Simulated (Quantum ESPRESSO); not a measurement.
## Sr3Ru2O7: parallel and opposed starts

Does Sr3Ru2O7 prefer parallel or opposed moments?

Calculated with Quantum ESPRESSO 7.5; PBEsol with U = 2 eV on Ru d (ortho-atomic projectors); plane waves with GBRV 1.5 PBEsol potentials, no spin-orbit coupling.

## (1) Set-up

It takes space group I4/mmm (No. 139, tetragonal). Conventional cell: a = 3.890 Å, b = 3.890 Å, c = 20.552 Å, α = 90.00°, β = 90.00°, γ = 90.00°. Nearest to Sr lie 12 O at 2.75 to 2.77 Å. Nearest to Sr lie 9 O at 2.45 to 2.76 Å. Nearest to Ru lie 6 O at 1.95 to 2.01 Å. Nearest to O lie 2 Ru at 2.00 Å and 4 Sr at 2.75 Å. Nearest to O lie 1 Ru at 2.01 Å and 5 Sr at 2.45 to 2.76 Å. Nearest to O lie 2 Ru at 1.95 Å and 4 Sr at 2.68 to 2.77 Å. Farther neighbours and most contacts between anions are not listed.

The cell comes from the Crystallography Open Database.

## (2) Start 1: ferro ++

The signs are those of the starting moments on the seeded atoms, the atoms that are given a moment.

Input file pw.in:

```
&CONTROL
  calculation = 'scf'
  prefix = 'pwscf'
  outdir = './tmp'
  pseudo_dir = './pseudo'
  disk_io = 'nowf'
/
&SYSTEM
  ibrav = 0
  nat = 12
  ntyp = 3
  ecutwfc = 40
  ecutrho = 280
  nbnd = 70
  occupations = 'smearing'
  smearing = 'fd'
  degauss = 0.00367493
  nspin = 2
  starting_magnetization(1) = 0
  starting_magnetization(2) = 0.125
  starting_magnetization(3) = 0
/
&ELECTRONS
  conv_thr = 2.4d-08
  electron_maxstep = 150
  mixing_beta = 0.3
/
ATOMIC_SPECIES
Sr     87.6200 sr_pbesol_v1.uspp.F.UPF
Ru    101.0700 ru_pbesol_v1.2.uspp.F.UPF
O      15.9990 o_pbesol_v1.2.uspp.F.UPF
CELL_PARAMETERS angstrom
  -1.9451500000    1.9451500000   10.2759950000
   1.9451500000   -1.9451500000   10.2759950000
   1.9451500000    1.9451500000  -10.2759950000
ATOMIC_POSITIONS crystal
Sr      0.5000000000    0.5000000000    0.0000000000
Sr      0.3144000000    0.3144000000    0.0000000000
Sr      0.6856000000    0.6856000000    0.0000000000
Ru      0.0972000000    0.0972000000    0.0000000000
Ru      0.9028000000    0.9028000000    0.0000000000
O       0.0000000000    0.0000000000    0.0000000000
O       0.1952000000    0.1952000000    0.0000000000
O       0.8048000000    0.8048000000    0.0000000000
O       0.5961000000    0.0961000000    0.5000000000
O       0.0961000000    0.5961000000    0.5000000000
O       0.4039000000    0.9039000000    0.5000000000
O       0.9039000000    0.4039000000    0.5000000000
K_POINTS automatic
8 8 8 0 0 0
HUBBARD {ortho-atomic}
U Ru-4d 2.0000
```

The run is started by

```sh
> OMP_NUM_THREADS=1 mpirun -n 4 pw.x -nk 4 -in pw.in > pw.out
```

Output:

```text
Program PWSCF v.7.5 starts

     Message from routine setup:
     using ibrav=0 with symmetry is DISCOURAGED, use correct ibrav instead

     K-points division:     npool     =       4
     Subspace diagonalization in iterative solution of the eigenvalue problem:

     G-vector sticks info
     --------------------
     sticks:   dense  smooth     PW     G-vecs:    dense   smooth      PW
     Sum        4497    2567    915                83095    35859    7599

     Using Slab Decomposition

     bravais-lattice index     =            0
     lattice parameter (alat)  =      20.1026  a.u.
     unit-cell volume          =    1049.5102 (a.u.)^3
     number of atoms/cell      =           12
     number of atomic types    =            3
     number of electrons       =       104.00
     number of Kohn-Sham states=           70
     kinetic-energy cutoff     =      40.0000  Ry
     charge density cutoff     =     280.0000  Ry
     scf convergence threshold =      2.4E-08
     mixing beta               =       0.3000
     number of iterations used =            8  plain     mixing
     Exchange-correlation= SLA  PW   PSX  PSC
                           (   1   4  10   8   0   0   0)
     Hubbard projectors: ortho-atomic
     Hubbard parameters of DFT+U (Dudarev formulation) in eV:
     U(Ru-4d) =  2.0000

     Internal variables: lda_plus_u =T, lda_plus_u_kind = 0

     Internal variables: orbital_resolved =F, hub_pot_fix =F, apply_U = F

     celldm(1)=  20.102573  celldm(2)=   0.000000  celldm(3)=   0.000000
     celldm(4)=   0.000000  celldm(5)=   0.000000  celldm(6)=   0.000000

     crystal axes: (cart. coord. in units of alat)
               a(1) = (  -0.182852   0.182852   0.965987 )
               a(2) = (   0.182852  -0.182852   0.965987 )
               a(3) = (   0.182852   0.182852  -0.965987 )

     reciprocal axes: (cart. coord. in units 2 pi/alat)
               b(1) = (  0.000000  2.734448  0.517606 )
               b(2) = (  2.734448  0.000000  0.517606 )
               b(3) = (  2.734448  2.734448  0.000000 )

     PseudoPot. # 1 for Sr read from file:
     sr_pbesol_v1.uspp.F.UPF
     Pseudo is Ultrasoft + core correction, Zval = 10.0
     Generated by new atomic code, or converted to UPF format
     Using radial grid of  883 points,  6 beta functions with:
                l(1) =   0
                l(2) =   0
                l(3) =   1
                l(4) =   1
                l(5) =   2
                l(6) =   2
     Q(r) pseudized with  6 coefficients,  rinner =    1.400   1.400   1.400
                                                       1.400   1.400

     PseudoPot. # 2 for Ru read from file:
     ru_pbesol_v1.2.uspp.F.UPF
     Pseudo is Ultrasoft + core correction, Zval = 16.0
     Generated by new atomic code, or converted to UPF format
     Using radial grid of  967 points,  6 beta functions with:
                l(1) =   0
                l(2) =   0
                l(3) =   1
                l(4) =   1
                l(5) =   2
                l(6) =   2
     Q(r) pseudized with  8 coefficients,  rinner =    1.300   1.300   1.300
                                                       1.300   1.300

     PseudoPot. # 3 for O  read from file:
     o_pbesol_v1.2.uspp.F.UPF
     Pseudo is Ultrasoft + core correction, Zval =  6.0
     Generated by new atomic code, or converted to UPF format
     Using radial grid of  737 points,  5 beta functions with:
                l(1) =   0
                l(2) =   0
                l(3) =   1
                l(4) =   1
                l(5) =   2
     Q(r) pseudized with  8 coefficients,  rinner =    0.900   0.900   0.900
                                                       0.900   0.900

     atomic species   valence    mass     pseudopotential
     Sr               10.00    87.62000     Sr( 1.00)
     Ru               16.00   101.07000     Ru( 1.00)
     O                 6.00    15.99900     O ( 1.00)

     Starting magnetic structure
     atomic species   magnetization
     Sr              0.000
     Ru              0.125
     O               0.000

     16 Sym. Ops., with inversion, found

   Cartesian axes

     site n.     atom                  positions (alat units)
         1        Sr     tau(   1) = (   0.0000000   0.0000000   0.9659866  )
         2        Sr     tau(   2) = (  -0.0000000   0.0000000   0.6074124  )
         3        Sr     tau(   3) = (   0.0000000  -0.0000000   1.3245608  )
         4        Ru     tau(   4) = (   0.0000000  -0.0000000   0.1877878  )
         5        Ru     tau(   5) = (   0.0000000  -0.0000000   1.7441854  )
         6        O      tau(   6) = (   0.0000000   0.0000000   0.0000000  )
         7        O      tau(   7) = (  -0.0000000   0.0000000   0.3771212  )
         8        O      tau(   8) = (  -0.0000000   0.0000000   1.5548520  )
         9        O      tau(   9) = (   0.0000000   0.1828523   0.1856626  )
        10        O      tau(  10) = (   0.1828523   0.0000000   0.1856626  )
        11        O      tau(  11) = (   0.1828523  -0.0000000   0.7803240  )
        12        O      tau(  12) = (  -0.0000000   0.1828523   0.7803240  )

     number of k points=    59  Fermi-Dirac smearing, width (Ry)=  0.0037
                       cart. coord. in units 2pi/alat
        k(    1) = (   0.0000000   0.0000000   0.0000000), wk =   0.0019531
        k(    2) = (   0.3418060   0.3418060   0.0000000), wk =   0.0078125
        k(    3) = (   0.6836120   0.6836120   0.0000000), wk =   0.0078125
        k(    4) = (   1.0254180   1.0254180   0.0000000), wk =   0.0078125
        k(    5) = (  -1.3672241  -1.3672241   0.0000000), wk =   0.0039062
        [... 54 further k-points ...]

     Dense  grid:    83095 G-vectors     FFT dimensions: ( 108, 108, 108)

     Smooth grid:    35859 G-vectors     FFT dimensions: (  81,  81,  81)

     Check: negative core charge=   -0.000003
     Generating pointlists ...
     new r_m :   0.0950 (alat units)  1.9096 (a.u.) for type    1
     new r_m :   0.0754 (alat units)  1.5164 (a.u.) for type    2
     new r_m :   0.0754 (alat units)  1.5164 (a.u.) for type    3

     Initial potential from superposition of free atoms

     starting charge     101.9077, renormalised to     104.0000

     negative rho (up, down):  1.789E-01 1.607E-01

     STARTING HUBBARD OCCUPATIONS:

     =================== HUBBARD OCCUPATIONS ===================
     ------------------------ ATOM    4 ------------------------
     Tr[ns(  4)] (up, down, total) =   5.00000  1.00000  6.00000
     Atomic magnetic moment for atom   4 =   4.00000
     [... lines left out ...]
     ------------------------ ATOM    5 ------------------------
     Tr[ns(  5)] (up, down, total) =   5.00000  1.00000  6.00000
     Atomic magnetic moment for atom   5 =   4.00000
     [... lines left out ...]
     Number of occupied Hubbard levels =   12.0000

     Atomic wfc used for Hubbard projectors are orthogonalized

     Starting wfcs are   93 randomized atomic wfcs

     Self-consistent Calculation

     iteration #  1     ecut=    40.00 Ry     beta= 0.30
     Davidson diagonalization with overlap
     ethr =  1.00E-02,  avg # of iterations =  2.1

     =================== HUBBARD OCCUPATIONS ===================
     ------------------------ ATOM    4 ------------------------
     Tr[ns(  4)] (up, down, total) =   3.66929  1.56273  5.23202
     Atomic magnetic moment for atom   4 =   2.10656
     [... lines left out ...]
     ------------------------ ATOM    5 ------------------------
     Tr[ns(  5)] (up, down, total) =   3.66929  1.56273  5.23202
     Atomic magnetic moment for atom   5 =   2.10656
     [... lines left out ...]
     Number of occupied Hubbard levels =   10.4640

     negative rho (up, down):  1.751E-01 1.657E-01

     total energy              =    -824.05701106 Ry
     estimated scf accuracy    <       3.94620928 Ry

     total magnetization       =     4.56 Bohr mag/cell
     absolute magnetization    =     4.77 Bohr mag/cell

     iteration #  2     ecut=    40.00 Ry     beta= 0.30
     Davidson diagonalization with overlap
     ethr =  3.79E-03,  avg # of iterations =  2.0

     negative rho (up, down):  1.737E-01 1.690E-01

     total energy              =    -824.76047803 Ry
     estimated scf accuracy    <       0.28075839 Ry

     total magnetization       =     4.08 Bohr mag/cell
     absolute magnetization    =     4.21 Bohr mag/cell

     iteration #  3     ecut=    40.00 Ry     beta= 0.30
     Davidson diagonalization with overlap
     ethr =  2.70E-04,  avg # of iterations =  7.4

     negative rho (up, down):  1.727E-01 1.735E-01

     total energy              =    -824.77268502 Ry
     estimated scf accuracy    <       0.08862069 Ry

     total magnetization       =     4.06 Bohr mag/cell
     absolute magnetization    =     4.18 Bohr mag/cell

     [... further iterations left out ...]

     iteration # 11     ecut=    40.00 Ry     beta= 0.30
     Davidson diagonalization with overlap
     ethr =  9.69E-09,  avg # of iterations =  1.5

     negative rho (up, down):  1.717E-01 1.799E-01

     total energy              =    -824.78262305 Ry
     estimated scf accuracy    <       0.00000133 Ry

     total magnetization       =     4.00 Bohr mag/cell
     absolute magnetization    =     4.08 Bohr mag/cell

     iteration # 12     ecut=    40.00 Ry     beta= 0.30
     Davidson diagonalization with overlap
     ethr =  1.28E-09,  avg # of iterations =  2.1

     negative rho (up, down):  1.717E-01 1.800E-01

     total energy              =    -824.78262348 Ry
     estimated scf accuracy    <       0.00000020 Ry

     total magnetization       =     4.00 Bohr mag/cell
     absolute magnetization    =     4.08 Bohr mag/cell

     iteration # 13     ecut=    40.00 Ry     beta= 0.30
     Davidson diagonalization with overlap
     ethr =  1.95E-10,  avg # of iterations =  2.1

     negative rho (up, down):  1.717E-01 1.800E-01

     total energy              =    -824.78262358 Ry
     estimated scf accuracy    <       0.00000004 Ry

     total magnetization       =     4.00 Bohr mag/cell
     absolute magnetization    =     4.08 Bohr mag/cell

     iteration # 14     ecut=    40.00 Ry     beta= 0.30
     Davidson diagonalization with overlap
     ethr =  4.09E-11,  avg # of iterations =  2.3

     negative rho (up, down):  1.717E-01 1.800E-01

     Magnetic moment per site  (integrated on atomic sphere of radius R)
     atom   1 (R=0.095)  charge=  6.9988  magn=  0.0078
     atom   2 (R=0.095)  charge=  7.0170  magn=  0.0030
     atom   3 (R=0.095)  charge=  7.0170  magn=  0.0030
     atom   4 (R=0.075)  charge= 11.1396  magn=  1.0372
     atom   5 (R=0.075)  charge= 11.1396  magn=  1.0372
     atom   6 (R=0.075)  charge=  5.3402  magn=  0.1983
     atom   7 (R=0.075)  charge=  5.2839  magn=  0.0535
     atom   8 (R=0.075)  charge=  5.2839  magn=  0.0535
     atom   9 (R=0.075)  charge=  5.3874  magn=  0.1790
     atom  10 (R=0.075)  charge=  5.3874  magn=  0.1790
     atom  11 (R=0.075)  charge=  5.3874  magn=  0.1790
     atom  12 (R=0.075)  charge=  5.3874  magn=  0.1790

     End of self-consistent calculation

     =================== HUBBARD OCCUPATIONS ===================
     ------------------------ ATOM    4 ------------------------
     Tr[ns(  4)] (up, down, total) =   3.78354  2.41864  6.20218
     Atomic magnetic moment for atom   4 =   1.36490
     [... lines left out ...]
     ------------------------ ATOM    5 ------------------------
     Tr[ns(  5)] (up, down, total) =   3.78354  2.41864  6.20218
     Atomic magnetic moment for atom   5 =   1.36490
     [... lines left out ...]
     Number of occupied Hubbard levels =   12.4044

     Number of k-points >= 100: set verbosity='high' to print the bands.

     the Fermi energy is    12.0920 ev

!    total energy              =    -824.78262361 Ry
     estimated scf accuracy    <          3.0E-09 Ry
     smearing contrib. (-TS)   =      -0.00181492 Ry
     internal energy E=F+TS    =    -824.78080869 Ry

     The total energy is F=E-TS. E is the sum of the following terms:
     one-electron contribution =    -328.62671756 Ry
     hartree contribution      =     223.12922799 Ry
     xc contribution           =    -156.78115990 Ry
     ewald contribution        =    -562.75672709 Ry
     Hubbard energy            =       0.25456787 Ry

     total magnetization       =     4.00 Bohr mag/cell
     absolute magnetization    =     4.08 Bohr mag/cell

     convergence has been achieved in  14 iterations

=------------------------------------------------------------------------------=
   JOB DONE.
=------------------------------------------------------------------------------=
```

It took 20 min on 4 MPI ranks of Arm Neoverse V2, shared host; peak memory 2.5 GiB; 80 min of CPU time.

Spin moment in the atom's sphere by atom:

```csv
atom,spin moment in the atom's sphere (μB)
Sr1,0.01
Sr2,0.00
Sr3,0.00
Ru4,1.04
Ru5,1.04
O6,0.20
O7,0.05
O8,0.05
O9,0.18
O10,0.18
O11,0.18
O12,0.18
```

Read from the output:

* smearing term TS: 0.02469 eV
* magnetization: 4.001 μB
* absolute magnetization: 4.078 μB
* final state: ferromagnetic

Spin density in the ac plane of the conventional cell at fractional y = 0.000, with atoms of Sr and Ru and O within 0.2 Å of it.

Ten even steps from '0' (-0.01 e/Å³) to '9' (0.43 e/Å³), each cell a mean:
```
11100000000011
27410023100266
49410036100278
01100000000011
01000000000011
00000000000000
00000000000000
00000000000000
00000011000000
00001379620000
00000112100000
00000000000000
00000000000000
00000133210000
00001367510000
00000000000000
00000000000000
00000000000000
00000000000000
01000000000001
13200001000122
59510037100279
14310012100143
33100000000023
```
Columns run along a (3.9 Å), rows up along c (20.6 Å), edges of the conventional cell, whose origin can differ from the input's. Atoms in or near the plane, at fractional coordinates: Sr at (0.00, 0.50), Sr at (0.00, 0.31), Sr at (0.00, 0.69), Ru at (0.00, 0.10), Ru at (0.00, 0.90), O at (0.00, 0.00), O at (0.00, 0.20), O at (0.00, 0.80), O at (0.50, 0.60), O at (0.50, 0.10), O at (0.50, 0.40), O at (0.50, 0.90).

Valence density in the ac plane of the conventional cell at fractional y = 0.000, with atoms of Sr and Ru and O within 0.2 Å of it. It is the smooth field of the valence electrons, not physical close to the nuclei.

Values in e/Å³, 24 rows by 14 columns, each cell a mean:
```
3.3 2.3 1.0 0.3 0.1 0.1 0.1 0.1 0.1 0.1 0.2 0.5 1.4 2.9
4.0 3.7 1.7 0.6 0.5 1.1 2.1 2.6 1.7 0.8 0.5 0.9 2.5 4.1
2.5 6.5 3.5 0.9 0.9 2.2 4.5 5.2 3.5 1.5 0.8 1.6 5.2 5.6
1.4 1.1 0.6 0.3 0.2 0.2 0.3 0.3 0.3 0.2 0.2 0.4 0.8 1.3
5.8 4.1 1.6 0.5 0.2 0.1 0.0 0.0 0.1 0.1 0.2 0.8 2.4 5.1
1.4 1.0 0.5 0.2 0.1 0.0 0.0 0.0 0.0 0.1 0.1 0.3 0.6 1.2
1.5 1.3 0.7 0.3 0.1 0.0 0.0 0.0 0.0 0.1 0.1 0.4 1.0 1.4
0.0 2.1 2.2 0.9 0.2 0.1 0.1 0.0 0.1 0.1 0.4 1.4 2.5 1.2
1.2 1.0 0.6 0.3 0.2 0.4 0.6 0.7 0.5 0.3 0.2 0.4 0.7 1.1
0.1 0.1 0.1 0.2 0.8 2.5 5.3 6.1 4.2 1.6 0.5 0.2 0.1 0.1
0.4 0.3 0.2 0.2 0.3 0.6 1.2 1.4 1.0 0.5 0.2 0.2 0.2 0.3
0.7 2.0 1.9 0.7 0.2 0.1 0.1 0.1 0.1 0.1 0.3 1.2 2.1 1.5
1.4 1.9 1.5 0.5 0.2 0.1 0.1 0.1 0.1 0.1 0.3 0.9 1.8 1.8
0.2 0.2 0.1 0.2 0.4 1.1 2.2 2.6 1.7 0.7 0.3 0.1 0.1 0.2
0.1 0.1 0.1 0.2 0.7 2.2 4.7 5.3 3.7 1.4 0.4 0.2 0.1 0.1
1.6 1.5 0.9 0.4 0.2 0.2 0.3 0.3 0.3 0.2 0.2 0.6 1.2 1.6
0.1 2.1 2.2 0.8 0.2 0.1 0.0 0.0 0.1 0.1 0.4 1.4 2.5 1.3
1.0 0.8 0.5 0.2 0.1 0.0 0.0 0.0 0.0 0.0 0.1 0.3 0.6 0.9
2.5 1.7 0.7 0.3 0.1 0.1 0.0 0.0 0.0 0.1 0.2 0.4 1.1 2.1
5.1 3.6 1.4 0.4 0.2 0.1 0.1 0.0 0.1 0.1 0.2 0.7 2.2 4.5
2.1 1.5 0.8 0.3 0.3 0.4 0.6 0.7 0.5 0.3 0.3 0.5 1.1 1.9
2.6 7.3 3.9 1.0 1.0 2.5 5.1 6.0 4.1 1.7 0.8 1.7 5.8 6.2
2.9 2.3 1.0 0.4 0.4 0.7 1.2 1.4 1.0 0.5 0.3 0.6 1.5 2.7
4.5 3.2 1.3 0.4 0.1 0.1 0.1 0.1 0.1 0.1 0.2 0.7 2.0 4.0
```
Columns run along a (3.9 Å), rows up along c (20.6 Å), edges of the conventional cell, whose origin can differ from the input's. Atoms in or near the plane, at fractional coordinates: Sr at (0.00, 0.50), Sr at (0.00, 0.31), Sr at (0.00, 0.69), Ru at (0.00, 0.10), Ru at (0.00, 0.90), O at (0.00, 0.00), O at (0.00, 0.20), O at (0.00, 0.80), O at (0.50, 0.60), O at (0.50, 0.10), O at (0.50, 0.40), O at (0.50, 0.90).

[end of part 1 of 3]

[Logs and program files are shortened in this print: banners, set-up blocks, solver, clock and traceback lines can be left out without a mark of their own.]

[Logs are printed without paths, hosts, clocks, repeated set-up lines and the standing remarks that a program may print on its own settings, such as how far it seeks lower states.]

[Hosts, paths, dates, database ids (printed as entryN), source tags and the programs' standing remarks are cut or masked in the printed files.]

[Where a cell is said to come from a database of computed structures, the database is the Materials Project.]
